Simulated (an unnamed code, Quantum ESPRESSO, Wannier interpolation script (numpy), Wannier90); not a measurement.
# 1T MoClI monolayer: intrinsic Hall effects, part 2 of 2

Aim: the intrinsic anomalous Hall and Nernst conductivities of 1T MoClI monolayer, and how far they are converged.

Quantum ESPRESSO and Wannier90; PBE with U = 1 eV on Mo, plane waves, spinors with spin–orbit coupling; Wannier interpolation.

So far. Step 11 (Interpolation on dense meshes): On the meshes from coarse to fine the spin Hall component z:xy at 300 K reads -0.170, -0.166 and -0.166 (hbar/e) e²/h. The last step changes it by under 1 %, so at the Fermi energy the sum has settled for this model.

## (11) Interpolation on dense meshes (continued)

Bands and moments of 0 K. Anomalous Nernst conductivity, xy against T:

```tsv
T (K)	anomalous Nernst conductivity, xy (nA/K)
50	-0.081
100	-0.155
150	-0.223
200	-0.279
300	-0.339
400	-0.324
500	-0.261
```

T = 300 K, mesh [160, 160, 1]. Table of spin Hall conductivity, z:xy by shift of the Fermi energy, zero at the neutral filling:

```tsv
shift of the Fermi energy (eV)	spin Hall conductivity, z:xy ((hbar/e) e²/h)
-1.50	-0.127
-1.35	-0.26
-1.20	-0.096
-1.05	-0.089
-0.95	-0.007
-0.80	-0.007
-0.65	-0.012
-0.50	-0.02
-0.35	-0.139
-0.20	-0.109
-0.05	-0.202
0.00	-0.166
0.05	-0.144
0.20	-0.176
0.35	-0.281
0.50	-0.407
0.65	-0.587
0.80	-0.581
0.95	0.06
1.05	0.535
1.20	0.195
1.35	-0.148
1.50	0.077
```

Sign(Ω) log10(1 + |Ω|/Å²), Ω along z of the filled states over k along [1.0, 0.0, 0.0] and k along [0.0, 1.0, 0.0].

Ten even steps from '_' (-1.19) to '@' (1.40), each cell a mean:
```
==================================++++++++++==++++++++======
==============++++++==============++++++++++======++++++====
================##%%++============++++++++++------==++++++++
++==============++@@%%++============++++++++----------==++++
++++++============**##**++==========++++++++==--------====++
**++++++==========++##****============++++**++====--======++
**++++==----========++++++++========--====++**++++++++++++++
++++++==--......::--==**++**++==--::....--==++++++++++++++++
++++++++==--..__::++******++****++==..__--==++++++========++
==============--::++******++++++****==::--==++++============
==================--++****++====++****--====++++============
====================++****++++==++******++==================
====================**********************++++++============
================++**##++++****************++******++========
==============++**@@%%##**++====++****==++++##**@@%%**======
==============++**%%##++++======--====::======++++##%%##====
======++++++======++++============::__..--============++====
====++++++++++======================::..::==================
======++++++++++======================----==++==============
========++++++++====================++======++++============
============++++====================++++++++++++++==========
==================================++++++++**++++++++========
```
Columns: k along [1.0, 0.0, 0.0] from -0.5 to 0.5; rows upwards: k along [0.0, 1.0, 0.0] from -0.5 to 0.5.

## (12) Spin Hall conductivity by postw90

postw90 gives one component by its own formula, as a check of size and sign.

w.win

```
(the same file with)
berry = true
berry_task = shc
shc_method = qiao
berry_kmesh = 48 48 1
shc_alpha = 1
shc_beta = 2
shc_gamma = 3
kubo_adpt_smr = false
kubo_smr_fixed_en_width = 0.1
fermi_energy_min = 0.2393
fermi_energy_max = 2.2393
fermi_energy_step = 0.1
```

On the command line:

```console
$ OMP_NUM_THREADS=1 mpirun -n 4 postw90.x w > shc.out
```

T = 0 K, mesh [48, 48, 1]. The spin Hall conductivity, z:xy by shift of the Fermi energy, zero at the Fermi energy typed for the model:

```tsv
shift of the Fermi energy (eV)	spin Hall conductivity, z:xy ((hbar/e) e²/h)
-1.000	0.002
-0.900	0.002
-0.800	0
-0.700	-0.004
-0.600	-0.007
-0.500	-0.009
-0.400	-0.038
-0.300	-0.088
-0.200	-0.047
-0.100	-0.108
0.000	-0.114
0.100	-0.119
0.200	-0.151
0.300	-0.207
0.400	-0.269
0.500	-0.299
0.600	-0.354
0.700	-0.373
0.800	-0.373
0.900	-0.117
1.000	0.173
```

The scan is centred on the Fermi energy typed for the model. At zero temperature and on this coarse mesh it is a rough check: at zero shift it gives -0.114 against -0.166 from the script's dense sum.

## (13) A check by hand

The log gives -77.3 S/cm for a cell 16.13 Å high. A sheet's conductance is that value times the height: -77.3 S/cm × 16.13×10⁻⁸ cm = -1.246×10⁻⁵ S. One quantum is e²/h = 3.874×10⁻⁵ S, so the sheet carries -0.322 e²/h, whatever the vacuum.

## (14) Summary of results

| Item | Value |
| --- | --- |
| state | ferromagnetic |
| anomalous Hall conductivity at 300 K, σ_xy | -0.322 e²/h |
| anomalous Nernst conductivity at 300 K, α_xy | -0.339 nA/K |
| spin Hall conductivity z:xy (spin:current,field) at 300 K | -0.166 (hbar/e) e²/h |
| Wannier functions | 28, miss along the path 20 meV r.m.s. near the Fermi energy |

In words: At 300 K the intrinsic Hall conductivity of the sheet is -0.322 e²/h. The spin Hall conductivity z:xy is -0.166 (hbar/e) e²/h. Within ±1.0 eV this spin Hall component is largest in size, about -0.65, with the Fermi energy shifted by 0.75 eV, and it changes sign in that range; away from zero shift the mesh wasn't checked. A shift of the Fermi energy by ±0.1 eV moves the largest component between -0.418 and -0.269 e²/h. The curvature on the map reaches about 82 Å². In the results only the spin Hall component with the spin along the moments is given; where spin–orbit splittings are small, it also hangs on the damping of close pairs (0.02 eV here). Only the intrinsic part is computed; wherever there are carriers, scattering adds side-jump and skew parts of either sign. The typed magnetic state was kept; it was not shown to be the lowest, and a real sample may order otherwise.

[Logs and program files are shortened in this print: banners, set-up blocks, solver, clock and traceback lines can be left out without a mark of their own.]

[Logs are printed without paths, hosts, clocks, repeated set-up lines and the standing remarks that a program may print on its own settings, such as how far it seeks lower states.]

[Hosts, paths, dates, database ids (printed as entryN), source tags and the programs' standing remarks are cut or masked in the printed files.]

[Where a cell is said to come from a database of computed structures, the database is the Materials Project.]

[Lattice constants of own cells that a recipe calls measured were typed without a cited source.]

[This study's Quantum ESPRESSO runs used version 7.5.]
